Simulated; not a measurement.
# What other settings do to the phonons of (ZnS)3(ZnSe)1 [0001] superlattice, started as wurtzite

Wanted: the effect of changed and faulty phonon settings on (ZnS)3(ZnSe)1 [0001] superlattice, started as wurtzite.

Program: an electronic-structure code. Level of theory: DFT LDA, scalar-relativistic, plane waves, PAW. Results are calculated unless marked as measured.

Report form: the programs' logs are mostly left out.

The structure was built from a prototype and need not be the compound's stable phase.

### Step 1. The starting structure

It takes space group P3m1 (No. 156, trigonal). Conventional cell: a = 3.785 Å, b = 3.785 Å, c = 12.450 Å, α = 90.00°, β = 90.00°, γ = 120.00°. Nearest to S lie 4 Zn at 2.29 to 2.31 Å. Nearest to S lie 4 Zn at 2.30 to 2.31 Å. Nearest to Se lie 4 Zn at 2.37 to 2.41 Å. Nearest to Zn lie 1 S at 2.29 Å and 3 Se at 2.37 Å. Nearest to Zn lie 4 S at 2.30 to 2.31 Å. Farther neighbours and most contacts between anions are not listed.

### Step 2. Zone-centre response

The cell comes from relaxations at this level that are not shown. The zone centre is the only wavevector solved here; it holds the modes that light can see, as far as symmetry allows. The response to a homogeneous field gives the Born charges and the dielectric tensor, and its change with displacement the Raman tensors.

The input, input.yaml:

```yaml
crystal:
  lattice:
    - [3.7850144874, 0.0, 0.0]
    - [-1.8925072437, 3.2779186997, 0.0]
    - [0.0, 0.0, 12.4501404552]
  atoms:
    - { symbol: S, position: [0.3333333333, 0.6666666667, 0.1928111904] }
    - { symbol: S, position: [0.6666666667, 0.3333333333, 0.4375898878] }
    - { symbol: S, position: [0.3333333333, 0.6666666667, 0.6824964697] }
    - { symbol: Se, position: [0.6666666667, 0.3333333333, 0.9356231008] }
    - { symbol: Zn, position: [0.3333333333, 0.6666666667, 0.0090710782] }
    - { symbol: Zn, position: [0.6666666667, 0.3333333333, 0.2527876509] }
    - { symbol: Zn, position: [0.3333333333, 0.6666666667, 0.4976669959] }
    - { symbol: Zn, position: [0.6666666667, 0.3333333333, 0.7419536262] }
kpoints:
  mp_grid: { grid: [9, 9, 2] }
hamiltonian:
  xc: lda
scf:
  occupations: { method: fixed }
output:
  eigenvalues: true
phonons:
  method: dfpt
  dielectric: true
  rigid_motions: translations
  raman: true
```

The run is started by

```sh
$ dft run input.yaml --threads 4 --pin off --max-ram 14336MiB --backend cpu --events-out ev --progress --plain --runs-dir out
```

Run time: 24 min. Hardware: 4 threads of AMD EPYC 9R14 (Zen 4), shared host; peak memory 4.5 GiB.

Numbers from this step:

```yaml
gap_on_the_k_mesh: 1.627 eV
volume_per_atom: 19.31 Å³
sum_rule_residual_before_enforcement: 1.78e-4 eV/Å²
miss_of_the_charge_sum_rule: 0.02938 e
estimated_error_of_the_dielectric_tensor: 0.04400
estimated_error_of_the_born_charges: 0.02815 e
point_group: 3m
highest_optical_mode_at_the_zone_centre_no_lo_to_term: 345.8 cm⁻¹
lowest_optical_zone_centre_mode: 49.09 cm⁻¹
mean_high_frequency_dielectric_constant: 6.417
largest_born_charge_third_of_the_trace: -1.940 e
mean_static_dielectric_constant: 8.984
top_of_the_zone_centre_spectrum_with_the_field: 346.9 cm⁻¹
```

Without the LO-TO term. Patterns of degenerate modes are one choice out of their space. Modes at Γ, with each element's share of the kinetic energy:

```csv
mode,frequency (cm⁻¹),symmetry,S %,Se %,Zn %
1,0.0,acoustic,22,18,60
2,0.0,acoustic,22,18,60
3,0.0,acoustic,22,18,60
4,49.1,E,12,31,57
5,49.1,E,12,31,57
6,56.1,E,28,1,71
7,56.1,E,28,1,71
8,67.7,E,25,2,73
9,67.7,E,25,2,73
10,133.7,A1,11,26,64
11,144.1,A1,21,0,79
12,195.8,A1,4,1,95
13,233.8,E,0,47,53
14,233.8,E,0,47,53
15,237.2,A1,4,51,45
16,284.3,E,69,0,31
17,284.3,E,69,0,31
18,286.5,E,71,0,29
19,286.5,E,71,0,29
20,289.3,E,73,0,27
21,289.3,E,73,0,27
22,301.8,A1,70,4,26
23,342.3,A1,83,0,17
24,345.8,A1,86,0,14
```

Displacements in mode 5 (49.1 cm⁻¹), the largest set to 1:
```
S1  -0.11 -0.07  0.00
S2  -0.77 -0.48  0.00
S3  -0.48 -0.30  0.00
Se4  0.94  0.60  0.00
Zn5  1.00  0.63  0.00
Zn6 -0.16 -0.10  0.00
Zn7 -0.82 -0.52  0.00
Zn8 -0.49 -0.31  0.00
```

Displacements in mode 20 (289.3 cm⁻¹), the largest set to 1:
```
S1   0.01  0.43  0.00
S2  -0.01 -0.64  0.00
S3   0.02  1.00  0.00
Se4  0.00 -0.01  0.00
Zn5  0.00 -0.01  0.00
Zn6  0.00 -0.18  0.00
Zn7  0.01  0.25  0.00
Zn8 -0.01 -0.44  0.00
```

Before it was imposed, the acoustic sum rule was missed by 1.8e-4 eV/Å² and the charge sum rule by 0.029 e. Small misses are needed for a sound result but don't prove that mesh and cutoff are converged. The lowest optical mode is real, 49.1 cm⁻¹.

The log warns of the k mesh: “the force constants stand on the 9×9×2 k-mesh, whose period is 9.86 times the interband length at k = (0.0000, 0.0000, 0.0000), direct gap 1.627 eV, under 14: take them and everything formed from them as unconverged”.

### Step 3. Test: the unrelaxed cell

The change under test: the unrelaxed cell. Away from rest the second derivatives are not those of a minimum. Against the base run the input also has a 2×2×1 q mesh, no Raman tensors, a 10×10×2 k mesh and a cap on SCF iterations.

The input, input.yaml:

```yaml
crystal:
  lattice:
    - [3.865, 0.0, 0.0]
    - [-1.9325, 3.34719, 0.0]
    - [0.0, 0.0, 12.665]
  atoms:
    - { symbol: S, position: [0.333333, 0.666667, 0.1875] }
    - { symbol: S, position: [0.666667, 0.333333, 0.4375] }
    - { symbol: S, position: [0.333333, 0.666667, 0.6875] }
    - { symbol: Se, position: [0.666667, 0.333333, 0.9375] }
    - { symbol: Zn, position: [0.333333, 0.666667, 0.0] }
    - { symbol: Zn, position: [0.666667, 0.333333, 0.25] }
    - { symbol: Zn, position: [0.333333, 0.666667, 0.5] }
    - { symbol: Zn, position: [0.666667, 0.333333, 0.75] }
kpoints:
  mp_grid: { grid: [10, 10, 2] }
hamiltonian:
  xc: lda
scf:
  occupations: { method: fixed }
  max_iter: 70
output:
  eigenvalues: true
phonons:
  method: dfpt
  dielectric: true
  rigid_motions: translations
  qmesh: [2, 2, 1]
  temperatures: { t_max: 1000, t_step: 50 }
  qpath:
    path:
      - [[0.0, 0.0, 0.0], [0.5, 0.0, 0.0], [0.33333333, 0.33333333, 0.0], [0.0, 0.0, 0.0], [0.0, 0.0, 0.5], [0.5, 0.0, 0.5], [0.33333333, 0.33333333, 0.5], [0.0, 0.0, 0.5]]
      - [[0.5, 0.0, 0.5], [0.5, 0.0, 0.0]]
      - [[0.33333333, 0.33333333, 0.5], [0.33333333, 0.33333333, 0.0]]
    npoints: 10
```

It took 8.4 min on 4 threads; peak memory 2.7 GiB; 32 min of CPU time.

The run finished. A setting was moved off its sound value on purpose, so it serves as a test and not as the result.

The fault put into the input: phonons at the unrelaxed input cell.

### Step 4. Test: a typed displacement of 0.03 Å

The change under test: a typed displacement of 0.03 Å. A short step drowns in force noise and a long one picks up anharmonic terms. Against the base run the input also has finite displacements, to which this key belongs, in place of linear response, in the unit cell, no field response and no Raman tensors.

The input, input.yaml:

```yaml
crystal:
  lattice:
    - [3.7850144874, 0.0, 0.0]
    - [-1.8925072437, 3.2779186997, 0.0]
    - [0.0, 0.0, 12.4501404552]
  atoms:
    - { symbol: S, position: [0.3333333333, 0.6666666667, 0.1928111904] }
    - { symbol: S, position: [0.6666666667, 0.3333333333, 0.4375898878] }
    - { symbol: S, position: [0.3333333333, 0.6666666667, 0.6824964697] }
    - { symbol: Se, position: [0.6666666667, 0.3333333333, 0.9356231008] }
    - { symbol: Zn, position: [0.3333333333, 0.6666666667, 0.0090710782] }
    - { symbol: Zn, position: [0.6666666667, 0.3333333333, 0.2527876509] }
    - { symbol: Zn, position: [0.3333333333, 0.6666666667, 0.4976669959] }
    - { symbol: Zn, position: [0.6666666667, 0.3333333333, 0.7419536262] }
kpoints:
  mp_grid: { grid: [9, 9, 2] }
hamiltonian:
  xc: lda
scf:
  occupations: { method: fixed }
output:
  eigenvalues: true
phonons:
  method: fd
  supercell: [1, 1, 1]
  amplitude: 0.03
```

The job ended after 81 s (4 threads; peak memory 0.77 GiB).

This step gave:

* sum-rule residual before enforcement: 7.00e-4 eV/Å²
* lowest optical zone-centre mode: 49.01 cm⁻¹

Without the LO-TO term. Patterns of degenerate modes are one choice out of their space. The modes at Γ (shares of kinetic energy by element, %):

```csv
mode,frequency (cm⁻¹),symmetry,S %,Se %,Zn %
1,0.0,acoustic,22,18,60
2,0.0,acoustic,22,18,60
3,0.0,acoustic,22,18,60
4,49.0,E,12,31,57
5,49.0,E,12,31,57
6,56.1,E,28,1,71
7,56.1,E,28,1,71
8,67.5,E,25,2,73
9,67.5,E,25,2,73
10,133.8,A1,11,26,64
11,144.1,A1,21,0,79
12,195.9,A1,4,1,95
13,233.7,E,0,47,53
14,233.7,E,0,47,53
15,237.2,A1,4,51,45
16,284.4,E,69,0,31
17,284.4,E,69,0,31
18,286.8,E,71,0,29
19,286.8,E,71,0,29
20,289.6,E,73,0,27
21,289.6,E,73,0,27
22,301.8,A1,70,4,26
23,342.4,A1,83,0,17
24,345.8,A1,86,0,14
```

With finite displacements and a typed displacement of 0.03 Å in place of linear response, the modes at Γ move by up to 0.3 cm⁻¹.

### Step 5. What came out

| Quantity | Value |
| --- | --- |
| highest optical mode at the zone centre (no LO-TO term), base | 346 cm⁻¹ |
| lowest optical zone-centre mode, base | 49.1 cm⁻¹ |
| highest optical mode at the zone centre (no LO-TO term), a typed displacement of 0.03 Å | 346 cm⁻¹ |
| lowest optical zone-centre mode, a typed displacement of 0.03 Å | 49.0 cm⁻¹ |

Of the tests that ran, the largest move (40.6 cm⁻¹) comes with the unrelaxed cell. With the unrelaxed cell the modes at Γ move by up to 40.6 cm⁻¹, and the result is not to be trusted. With finite displacements and a typed displacement of 0.03 Å in place of linear response, the modes at Γ move by up to 0.3 cm⁻¹. With the field response the log warns that the k mesh is coarse for the force constants too, so the frequencies may not be converged. The starting cell was built on a prototype and not taken from a measurement, so the phase need not exist. These are harmonic frequencies at zero temperature: anharmonic shifts, linewidths and thermal expansion are left out.

[Logs are printed without paths, hosts, clocks, repeated set-up lines and the standing remarks that a program may print on its own settings, such as how far it seeks lower states.]

[Hosts, paths, dates, database ids (printed as entryN), source tags and the programs' standing remarks are cut or masked in the printed files.]
